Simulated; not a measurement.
Entries from a set of simulations; values are calculated unless marked as measured.

**Localised basis functions on Σ13 (111) twist boundary in Al (156 atoms)**

The cell holds 156 atoms: 156 Al. Cell: a = 10.326 Å, b = 10.326 Å, c = 28.816 Å, α = 90.0°, β = 90.0°, γ = 60.0°. It derives from Al (fcc). fcc Al (a = 4.05 A); two grains turned against each other by 27.80 deg about [111]; 1 x 1 coincidence cells, 2 lattice periods a grain, two boundaries a cell, upper grain shifted by [0.305, 0.576] of the boundary cell and opened by 0.1 A, one atom of each pair nearer than 1.575 A removed; minimised with a classical potential (cell length normal to the plane free). Regions: lower grain, 78 atoms (78 Al); upper grain, 78 atoms (78 Al). The structure's axis is c.

* method: Kohn-Sham DFT, PBE, PAW (set soft_2), plane waves (and 3 further levels or steps)
* program: unnamed code
* settings of one run: cutoff 420 eV, 2×2×1 k-mesh, Fermi-Dirac occupations, smearing width 0.1 eV, threads 4, repeats 1×1×1, PAW set soft 2
* cost: 11 runs, 24 min in all on 4 threads of Arm Neoverse V2, shared host (the runs of this entry)
* notes: The program’s warnings: slots ram shed. 68 levels are partly filled, by over 2 % (on the run’s k-points), as in a metal. The host structure and its lattice constant were typed by rule, without a check against the phase diagram.
* free energy per atom: -537.5166 eV/atom
* density: 2.627 g/cm³
* pressure: -1.559 GPa
* r.m.s. force component: 0.03879 eV/Å
* wall time of the 9 DFT runs: 24 min

Against plane waves at 420 eV, the forces differ by 0.50 meV/Å (1.3 %) with support functions medium, and by 0.14 meV/Å in the closest run (support functions high). Differences between support functions and plane waves include what basis error the plane-wave run still has.

[Hosts, paths, dates, database ids (printed as entryN), source tags and the programs' standing remarks are cut or masked in the printed files.]
